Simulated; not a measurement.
# Squeezing and shearing random alloy of the zinc-blende InAs-InSb line, x = 0.75 (64 atoms)

How stiff is random alloy of the zinc-blende InAs-InSb line, x = 0.75 (64 atoms)?

Program: an electronic-structure code. Level of theory: Kohn-Sham DFT, PBE, PAW (set soft_2), plane waves. Results are calculated unless marked as measured.

## 1. Starting point

The cell holds 64 atoms: 32 In, 8 As and 24 Sb. Its edges and angles: a = 13.040 Å, b = 13.040 Å, c = 13.040 Å, α = 90.0°, β = 90.0°, γ = 90.0°. It derives from InAs and InSb. Zinc-blende InAs-InSb: 64 atoms, 24 of 32 As sites given to Sb at random, cell and internal coordinates interpolated linearly between the end members (Vegard's rule); not relaxed, displaced by a Gaussian of 0.02 Å. Lattice constants are starting values near those of PBE.

Limits known from the start: Only the Γ point is sampled. Spin–orbit coupling is left out, which matters for the levels of the heavy elements.

## 2. Single point at the start

The forces at the start show how far the geometry lies from a minimum of this functional.

input.yaml reads:

```yaml
crystal:
  lattice:
    - [13.04, 0.0, 0.0]
    - [0.0, 13.04, 0.0]
    - [0.0, 0.0, 13.04]
  atoms:
    - { symbol: In, position: [0.00249, 0.99906, 0.99919] }
    - { symbol: As, position: [0.12335, 0.12633, 0.12147] }
    - { symbol: In, position: [0.00268, 0.24883, 0.25049] }
    - { symbol: Sb, position: [0.12462, 0.37724, 0.37184] }
    - { symbol: In, position: [0.24951, 0.99941, 0.25174] }
    - { symbol: Sb, position: [0.37331, 0.12474, 0.37365] }
    - { symbol: In, position: [0.25006, 0.25089, 0.99831] }
    - { symbol: As, position: [0.37676, 0.37638, 0.12577] }
    - { symbol: In, position: [0.00138, 0.99895, 0.49981] }
    - { symbol: As, position: [0.12356, 0.12459, 0.62581] }
    - { symbol: In, position: [0.99894, 0.24939, 0.74895] }
    - { symbol: Sb, position: [0.1237, 0.37397, 0.87498] }
    - { symbol: In, position: [0.24829, 0.00036, 0.75255] }
    - { symbol: As, position: [0.37614, 0.12471, 0.87364] }
    - { symbol: In, position: [0.24885, 0.2526, 0.50008] }
    - { symbol: Sb, position: [0.37402, 0.37529, 0.62822] }
    - { symbol: In, position: [0.00018, 0.50095, 0.00046] }
    - { symbol: Sb, position: [0.12446, 0.62325, 0.12446] }
    - { symbol: In, position: [0.99968, 0.7509, 0.25129] }
    - { symbol: As, position: [0.12643, 0.87544, 0.37636] }
    - { symbol: In, position: [0.24884, 0.50192, 0.25079] }
    - { symbol: Sb, position: [0.37454, 0.62575, 0.37488] }
    - { symbol: In, position: [0.25174, 0.75233, 0.00335] }
    - { symbol: Sb, position: [0.37286, 0.87279, 0.12423] }
    - { symbol: In, position: [0.00025, 0.50134, 0.50048] }
    - { symbol: Sb, position: [0.1219, 0.62453, 0.62627] }
    - { symbol: In, position: [0.00035, 0.75117, 0.74966] }
    - { symbol: Sb, position: [0.12469, 0.87529, 0.87563] }
    - { symbol: In, position: [0.2503, 0.50018, 0.74897] }
    - { symbol: As, position: [0.37558, 0.62519, 0.87673] }
    - { symbol: In, position: [0.25184, 0.75028, 0.49942] }
    - { symbol: Sb, position: [0.37402, 0.87565, 0.62512] }
    - { symbol: In, position: [0.49947, 7.0e-05, 0.99905] }
    - { symbol: Sb, position: [0.62607, 0.12431, 0.12688] }
    - { symbol: In, position: [0.50062, 0.25091, 0.24832] }
    - { symbol: Sb, position: [0.62526, 0.37614, 0.37354] }
    - { symbol: In, position: [0.74959, 5.0e-05, 0.24789] }
    - { symbol: Sb, position: [0.87548, 0.1263, 0.37368] }
    - { symbol: In, position: [0.75054, 0.24799, 0.99994] }
    - { symbol: Sb, position: [0.87252, 0.37672, 0.12563] }
    - { symbol: In, position: [0.49996, 0.99881, 0.50195] }
    - { symbol: Sb, position: [0.62802, 0.12215, 0.6269] }
    - { symbol: In, position: [0.5025, 0.25052, 0.74816] }
    - { symbol: Sb, position: [0.62632, 0.37472, 0.87407] }
    - { symbol: In, position: [0.74811, 0.00084, 0.75122] }
    - { symbol: Sb, position: [0.87404, 0.1258, 0.87324] }
    - { symbol: In, position: [0.75123, 0.25007, 0.49971] }
    - { symbol: Sb, position: [0.87484, 0.37633, 0.62615] }
    - { symbol: In, position: [0.50081, 0.50021, 0.00012] }
    - { symbol: As, position: [0.62595, 0.62536, 0.12605] }
    - { symbol: In, position: [0.49952, 0.74627, 0.25159] }
    - { symbol: As, position: [0.62835, 0.87568, 0.37485] }
    - { symbol: In, position: [0.74979, 0.49982, 0.25003] }
    - { symbol: Sb, position: [0.87328, 0.62421, 0.37347] }
    - { symbol: In, position: [0.75038, 0.74955, 0.00076] }
    - { symbol: Sb, position: [0.87473, 0.87651, 0.12533] }
    - { symbol: In, position: [0.50336, 0.49709, 0.49901] }
    - { symbol: Sb, position: [0.62638, 0.62888, 0.62462] }
    - { symbol: In, position: [0.50007, 0.74965, 0.75204] }
    - { symbol: Sb, position: [0.62456, 0.87604, 0.87451] }
    - { symbol: In, position: [0.74805, 0.50048, 0.75077] }
    - { symbol: Sb, position: [0.87698, 0.62483, 0.87405] }
    - { symbol: In, position: [0.75086, 0.75037, 0.50043] }
    - { symbol: Sb, position: [0.87489, 0.87678, 0.62557] }
kpoints:
  mp_grid: { grid: [1, 1, 1] }
hamiltonian:
  xc: pbe
scf:
  occupations: { method: fermi_dirac, width: 0.05 }
output:
  forces: true
```

The run is started by

```console
$ dft run input.yaml --threads 4 --pin off --max-ram 8192MiB --backend cpu --events-out ev --progress --plain --runs-dir out
```

Numbers of over 12 decimals in the logs are rounded to 6 here.

What it wrote:

```text
Engine: dft, aarch64-unknown-linux-gnu
Pseudopotentials: kind: paw
Pseudopotential: In, paw, valence charge 13, recommended cutoff 420 eV (normal), In.paw
Pseudopotential: As, paw, valence charge 15, recommended cutoff 420 eV (normal), As.paw
Pseudopotential: Sb, paw, valence charge 15, recommended cutoff 420 eV (normal), Sb.paw
[... 5 lines on functional and potentials left out ...]
Crystal: 64 atoms, lattice volume = 2217.342 Å³
Basis set: ecut = 420 eV, 43387 PW (Γ), exchange–correlation on 180×180×180 points (8 copies of the dense FFT grid, shifted against one another)
Bands: 512, of which v1, the nominal top of the filled ones, is band 448 counted from 1 (447 counted from 0)
Symmetry: 1 space group operations
Space group: P1 (ITA 1), of the structure as read, at distance tolerance 1.3e-4 Å
k-points: 1
[... 7 lines on functional and potentials left out ...]
Initial density: superposition of atomic densities (neutral atoms: chi_scale 0, normalization atom), corrected by the library's trained network
Initial wavefunctions: pseudopotential atomic-orbital guess
Functional: x = pbe(κ = 0.804, μ = 0.219515), c = pbe(β = 0.066725)
SCF iter   1: F=—  HF=-373611.309451 eV  |F-HF|=—  |Δ(HF+E_count)|=         —  Δρ=1.13e-3  dr2=6.81e-2  ethr=1.77e-3  ⟨swp⟩=6.0  Hψ=1847  notcnv=0  defer=16
preconditioner: auto → LDOS  [insulator: Δε(μ)=0.376 eV  Ē_g=12.643 eV  σ=0.050 eV  W_gap=0.59  n_scr=460 (ndim 8)  ℏωp=18.9 eV  f_vac=0.127  D(μ)=26.36/eV (n_scr^D=122)  ε∞_Penn≈3.2  β→1.0]
SCF iter   2: F=—  HF=-373611.245353 eV  |F-HF|=—  |Δ(HF+E_count)|=   6.41e-2  Δρ=1.11e-3  dr2=2.74e-2  ethr=7.60e-6  ⟨swp⟩=3.0  Hψ=1321  notcnv=0  defer=46
SCF iter   3: F=—  HF=-373611.234262 eV  |F-HF|=—  |Δ(HF+E_count)|=   1.11e-2  Δρ=1.71e-4  dr2=1.11e-3  ethr=3.05e-6  ⟨swp⟩=2.0  Hψ=755  notcnv=0  defer=46
SCF iter   4: F=—  HF=-373611.234530 eV  |F-HF|=—  |Δ(HF+E_count)|=   2.68e-4  Δρ=7.05e-5  dr2=1.97e-4  ethr=1.23e-7  ⟨swp⟩=2.0  Hψ=878  notcnv=0  defer=46
SCF iter   5: F=—  HF=-373611.234488 eV  |F-HF|=—  |Δ(HF+E_count)|=   4.19e-5  Δρ=2.25e-5  dr2=4.39e-5  ethr=2.20e-8  ⟨swp⟩=2.0  Hψ=875  notcnv=0  defer=46
SCF iter   6: F=—  HF=-373611.235269 eV  |F-HF|=—  |Δ(HF+E_count)|=   7.81e-4  Δρ=9.24e-6  dr2=6.71e-6  ethr=4.90e-9  ⟨swp⟩=2.0  Hψ=563  notcnv=0  defer=46
SCF iter   7: F=—  HF=-373611.235268 eV  |F-HF|=—  |Δ(HF+E_count)|=   8.79e-7  Δρ=2.94e-6  dr2=9.91e-7  ethr=7.49e-10  ⟨swp⟩=2.0  Hψ=662  notcnv=0  defer=46
SCF iter   8: F=-373611.235268 eV  HF=-373611.235268 eV  |F-HF|=6.03e-8  |Δ(HF+E_count)|=   1.33e-7  Δρ=1.05e-6  dr2=8.99e-8  ethr=1.12e-11  ⟨swp⟩=3.0  Hψ=1901  notcnv=0
SCF 1 converged in 8 iterations: F = -373611.235268 eV  dr2 = 8.99e-8
  greatest PAW one-centre occupation: 0.999 electrons in one spin orbital (limit 2), on the As atom at site 1 (counted from 0), in its partial waves of l = 2
SCF converged after 8 iterations
Free energy (F): -373611.235268 eV
Harris-Foulkes:  -373611.235268 eV  (|F-HF|=6.03e-8)
Internal energy: -373611.044990 eV  (E = F + TS)
E sigma→0 (E₀):  -373611.140129 eV
Entropy (-TS):   -0.190278 eV (-2.973 meV/atom)
Fermi energy:    6.718773 eV
--- Per-component energies (eV) ---
  E_band       = -9365.318868
  E_kinetic    = 13559.009860
  E_local      = -106022.274668  (includes V_loc(G=0)·N_el)
  E_nonlocal   = 15089.056168
  E_hartree    = 46938.357061
  E_xc         = -10828.501873
  E_vxc        = -6098.137960  (∫ρ·V_xc dr)
  E_paw        = -257473.793896  (= ΣΔE_a)
  E_vpaw       = -19769.669052  (= ΣTr[D̂ρ^β])
  E_aug_tail   = 0.000853  (compensation charges beyond the density's cutoff)
  E_ewald      = -74872.898494
  E_smearing   = -0.190278  (= −TS)
  E_closure    = -0.000000  (closes the sum)
  Σ components = -373611.235268   (vs F -373611.235268, Δ=0.00e0)
--- Forces (eV/Å), atoms counted from 1 ---
  atom   1  In     0.11970378     0.64454139     0.47237111
  atom   2  As     0.18028122    -0.10168004     0.20804776
  atom   3  In     0.21452281    -0.33374222    -0.72074552
  atom   4  Sb    -0.00395070    -0.10334736     0.31925855
  atom   5  In    -0.98186698    -0.01801122    -0.24901508
  atom   6  Sb     0.19070581     0.14285485     0.21056131
  atom   7  In     0.58354355    -0.48593520     0.53923355
  atom   8  As    -0.14093855    -0.01664845    -0.06170428
  atom   9  In     0.78669725     0.13682986    -0.04838764
  atom  10  As     0.10240485     0.07772553    -0.06195739
  atom  11  In     0.50196026    -0.40588315    -0.44791166
  atom  12  Sb     0.06052844     0.15080759    -0.09208944
  atom  13  In     0.14911964     0.92960025    -0.17276058
  atom  14  As    -0.02790203     0.10680985     0.04985974
[...]
atom  63  In    -0.28784760     0.56230090    -0.56384838
  atom  64  Sb    -0.02229631    -0.03243862     0.01698135
  max |Σ_I F_I| component: 2.96e-5 eV/Å
```

The job ended after 50 s (4 threads of Arm Neoverse N1, shared host; peak memory 3.2 GiB; 3.3 min of CPU time).

The column dr2 measures how far the density is from self-consistency, as an energy; F and HF (Harris–Foulkes) agree once it is small.

The r.m.s. force at the start is 0.34 eV/Å.

## 3. Cell and atoms relaxed

The cell is relaxed with the atoms, since the starting lattice needn't suit this functional.

input.yaml reads:

```yaml
crystal:
  lattice:
    - [13.04, 0.0, 0.0]
    - [0.0, 13.04, 0.0]
    - [0.0, 0.0, 13.04]
  atoms:
    [... the 64 atom lines of step 2 ...]
kpoints:
  mp_grid: { grid: [1, 1, 1] }
hamiltonian:
  xc: pbe
scf:
  occupations: { method: fermi_dirac, width: 0.05 }
output:
  forces: true
relax:
  f_tol: 0.05
  max_steps: 150
  cell: {}
```

What it wrote:

```text
[...]
Crystal: 64 atoms, lattice volume = 2217.342 Å³
Basis set: ecut = 420 eV, 43387 PW (Γ), exchange–correlation on 180×180×180 points (8 copies of the dense FFT grid, shifted against one another)
Bands: 538, of which v1, the nominal top of the filled ones, is band 448 counted from 1 (447 counted from 0)
Symmetry: 1 space group operations
[...]
k-points: 1
[...]
SCF iter   1: F=—  HF=-373611.307389 eV  |F-HF|=—  |Δ(HF+E_count)|=         —  Δρ=1.13e-3  dr2=6.78e-2  ethr=1.77e-3  ⟨swp⟩=6.0  Hψ=1966  notcnv=0  defer=44
[...]
SCF iter   7: F=—  HF=-373611.235268 eV  |F-HF|=—  |Δ(HF+E_count)|=   8.70e-7  Δρ=2.94e-6  dr2=9.85e-7  ethr=7.48e-10  ⟨swp⟩=2.0  Hψ=662  notcnv=0  defer=72
SCF iter   8: F=-373611.235268 eV  HF=-373611.235268 eV  |F-HF|=5.86e-8  |Δ(HF+E_count)|=   1.35e-7  Δρ=1.04e-6  dr2=8.83e-8  ethr=1.12e-11  ⟨swp⟩=3.0  Hψ=1927  notcnv=0
SCF 1 converged in 8 iterations: F = -373611.235268 eV  dr2 = 8.83e-8
[...]
relax step   1: F+E_penalty+E_count = -373611.23526815 eV  Δ(F+E_penalty+E_count) = +0.000e0 eV  max|allowed force component| = 1.060e0 eV/Å  Δτ_max = 0.0000 Å  P = +1.048 GPa  Ω = 2217.342 Å³  (8 SCF iters, dr2 threshold 1.00e-7 eV, accepted)
[...]
relax step   2: F+E_penalty+E_count = -373612.91850364 eV  Δ(F+E_penalty+E_count) = -1.683e0 eV  max|allowed force component| = 2.620e-1 eV/Å  Δτ_max = 0.1950 Å  P = -0.600 GPa  Ω = 2294.781 Å³  energy of the carried Pulay correction = -1.455e-2 eV  (7 SCF iters, dr2 threshold 6.40e-6 eV, accepted)
[...]
relax step   3: F+E_penalty+E_count = -373613.12768307 eV  Δ(F+E_penalty+E_count) = -2.092e-1 eV  max|allowed force component| = 5.559e-2 eV/Å  Δτ_max = 0.0627 Å  P = -0.051 GPa  Ω = 2259.584 Å³  energy of the carried Pulay correction = -8.001e-3 eV  (6 SCF iters, dr2 threshold 4.29e-6 eV, accepted)
[...]
relax step   4: F+E_penalty+E_count = -373613.13292327 eV  Δ(F+E_penalty+E_count) = -5.240e-3 eV  max|allowed force component| = 1.169e-2 eV/Å  Δτ_max = 0.0200 Å  P = -0.007 GPa  Ω = 2256.813 Å³  energy of the carried Pulay correction = -7.481e-3 eV  (6 SCF iters, dr2 threshold 1.93e-7 eV, accepted)
[...]
relax step   5: F+E_penalty+E_count = -373613.13752688 eV  Δ(F+E_penalty+E_count) = -4.604e-3 eV  max|allowed force component| = 1.169e-2 eV/Å  Δτ_max = 0.0000 Å  P = -0.008 GPa  Ω = 2256.813 Å³  stress off target by 1.24e-2 GPa  SCF on the basis re-selected at this cell (its energy is not comparable with the rows above)  (6 SCF iters)
basis re-selected at this cell: Δ(F+E_penalty+E_count) = -4.604e-3 eV, ΔP = -0.001 GPa vs the last step (what re-selecting the basis moved, of the pressure what is left beyond the Pulay correction that the steps carried, after the strain that the cell walked since its last selection, [...]
SCF converged after 6 iterations
Free energy (F): -373613.137527 eV
[...]
Internal energy: -373612.947508 eV  (E = F + TS)
E sigma→0 (E₀):  -373613.042517 eV
Entropy (-TS):   -0.190019 eV (-2.969 meV/atom)
Fermi energy:    6.523089 eV
[...]
Σ components = -373613.137527   (vs F -373613.137527, Δ=0.00e0)
--- Forces (eV/Å), atoms counted from 1 ---
  atom   1  In     0.00280200    -0.00096128    -0.00107592
  atom   2  As     0.00381486    -0.00195311    -0.00125532
  atom   3  In    -0.00310350    -0.00166615    -0.00279276
  atom   4  Sb     0.00102493    -0.00137442     0.00429291
[...]
atom  64  Sb     0.00024259     0.00052061     0.00219918
  max |Σ_I F_I| component: 3.84e-7 eV/Å
--- Stress (GPa, compression-positive) ---
       -0.008358       0.003331       0.001360
        0.003331      -0.008809      -0.000836
        0.001360      -0.000836      -0.006890
  P = ⅓ Tr σ = -0.0080 GPa (-0.080 kbar)
--- Relaxed structure (4 steps of the walk, 4 accepted, 1 SCFs on fresh bases) ---
  F+E_penalty+E_count = -373613.13752688 eV   max|allowed force component| = 1.169e-2 eV/Å   (the final SCF, on the basis selected at the relaxed cell)
  cell:  # Å, volume = 2256.8133 Å³
    - [13.126704, -0.00974319, -0.00809601]
    - [-0.00974319, 13.110751, -0.00806639]
    - [-0.00809601, -0.00806639, 13.113328]
  atoms:
    - { symbol: In, position: [0.00720162, 1.004676, 1.007904] }
    - { symbol: As, position: [0.129702, 0.124876, 0.125253] }
    - { symbol: In, position: [0.00603231, 0.242567, 0.243114] }
    - { symbol: Sb, position: [0.127605, 0.371500, 0.373054] }
[...]
- { symbol: Sb, position: [0.877095, 0.877285, 0.621771] }
```

Wall time 4.4 min (4 threads); peak memory 3.3 GiB.

The relaxation converged after 4 steps, with a largest force component of 0.012 eV/Å.

## 4. Single point at the relaxed geometry

The electronic structure is read at the final geometry, in a run of its own.

input.yaml reads:

```yaml
crystal:
  lattice:
    - [13.1267, -0.00974, -0.0081]
    - [-0.00974, 13.11075, -0.00807]
    - [-0.0081, -0.00807, 13.11333]
  atoms:
    - { symbol: In, position: [0.0072, 0.00468, 0.0079] }
    - { symbol: As, position: [0.1297, 0.12488, 0.12525] }
    - { symbol: In, position: [0.00603, 0.24257, 0.24311] }
    - { symbol: Sb, position: [0.1276, 0.3715, 0.37305] }
    - { symbol: In, position: [0.23998, 0.99907, 0.24881] }
    - { symbol: Sb, position: [0.3723, 0.12325, 0.3734] }
    [... 52 atom lines left out ...]
    - { symbol: In, position: [0.49118, 0.74478, 0.75591] }
    - { symbol: Sb, position: [0.6211, 0.87376, 0.87752] }
    - { symbol: In, position: [0.74855, 0.49823, 0.74984] }
    - { symbol: Sb, position: [0.87259, 0.62592, 0.87748] }
    - { symbol: In, position: [0.74412, 0.75687, 0.49452] }
    - { symbol: Sb, position: [0.8771, 0.87729, 0.62177] }
kpoints:
  mp_grid: { grid: [1, 1, 1] }
hamiltonian:
  xc: pbe
scf:
  occupations: { method: fermi_dirac, width: 0.05 }
output:
  forces: true
  stress: true
  populations: true
  dos:
    method: { smearing: { sigma: 0.1 } }
    de: 0.1
    projected: { site_lists: { As: [As], In: [In], Sb: [Sb] } }
  eigenvalues: true
  write_density: true
  write_potential: true
  volumetric_format: npy
```

What it wrote:

```text
[...]
Crystal: 64 atoms, lattice volume = 2256.813 Å³
Basis set: ecut = 420 eV, 43891 PW (Γ), exchange–correlation on 180×180×180 points (8 copies of the dense FFT grid, shifted against one another)
Bands: 538, of which v1, the nominal top of the filled ones, is band 448 counted from 1 (447 counted from 0)
Symmetry: 1 space group operations
[...]
k-points: 1
[...]
SCF iter   1: F=—  HF=-373613.202878 eV  |F-HF|=—  |Δ(HF+E_count)|=         —  Δρ=1.05e-3  dr2=5.13e-2  ethr=1.77e-3  ⟨swp⟩=6.0  Hψ=1966  notcnv=0  defer=44
[...]
SCF iter   8: F=-373613.137524 eV  HF=-373613.137524 eV  |F-HF|=4.40e-8  |Δ(HF+E_count)|=   2.44e-8  Δρ=8.28e-7  dr2=5.36e-8  ethr=1.12e-11  ⟨swp⟩=15.0  Hψ=4316  notcnv=0
SCF 1 converged in 8 iterations: F = -373613.137524 eV  dr2 = 5.36e-8
[...]
SCF converged after 8 iterations
Free energy (F): -373613.137524 eV
[...]
Internal energy: -373612.947504 eV  (E = F + TS)
E sigma→0 (E₀):  -373613.042514 eV
Entropy (-TS):   -0.190020 eV (-2.969 meV/atom)
Fermi energy:    6.523092 eV
[...]
--- Forces (eV/Å), atoms counted from 1 ---
  atom   1  In     0.00273764    -0.00132436    -0.00066144
  atom   2  As     0.00393300    -0.00217650    -0.00113017
  atom   3  In    -0.00306678    -0.00215725    -0.00251636
  atom   4  Sb     0.00156427    -0.00142934     0.00456494
  atom   5  In    -0.00557583    -0.00359615     0.00079706
  atom   6  Sb     0.00393738     0.00380511     0.00418748
  atom   7  In    -0.00180261    -0.00044980     0.00613197
  atom   8  As    -0.00361365     0.00256855     0.00591903
  atom   9  In    -0.00378618     0.00085785     0.00151300
  atom  10  As     0.00744786     0.00214794    -0.00183268
  atom  11  In    -0.00043054    -0.00077969    -0.00268722
  atom  12  Sb    -0.00330315     0.00404840    -0.00313364
  atom  13  In     0.00031253     0.00083797    -0.00077852
  atom  14  As     0.00368762    -0.00138195    -0.00052770
[...]
atom  63  In    -0.00211811    -0.00280015     0.00376269
  atom  64  Sb    -0.00019896    -0.00000046     0.00213611
  max |Σ_I F_I| component: 2.49e-5 eV/Å
--- Stress (GPa, compression-positive) ---
       -0.008320       0.003395       0.001392
        0.003395      -0.008806      -0.000856
        0.001392      -0.000856      -0.006894
  P = ⅓ Tr σ = -0.0080 GPa (-0.080 kbar)
--- Band table (eV) ---
[...]
--- Löwdin populations: 64 sites ---
  site symbol       q [e]
     0     In     12.9382
     1     As     15.2401
     2     In     12.9375
[...]
63     Sb     14.9518
  spilling = 0.001309 (of n_electrons = 896.000000)
```

It took 88 s on 4 threads; peak memory 3.4 GiB; 5.7 min of CPU time.

The run gave:

```
free energy                             : -373613.1375 eV
free energy per atom                    : -5837.7053 eV/atom
SCF cycles                              : 8
pressure                                : -0.008007 GPa
r.m.s. force component                  : 0.00338 eV/Å
longest force                           : 0.01428 eV/Å
Fermi energy                            : 6.523 eV
levels partly filled by over 2 per cent : 3
spilling of the projection              : 0.001309
```

(Part 1 of 3 ends here.)

[Logs are printed without paths, hosts, clocks, repeated set-up lines and the standing remarks that a program may print on its own settings, such as how far it seeks lower states.]

[Hosts, paths, dates, database ids (printed as entryN), source tags and the programs' standing remarks are cut or masked in the printed files.]
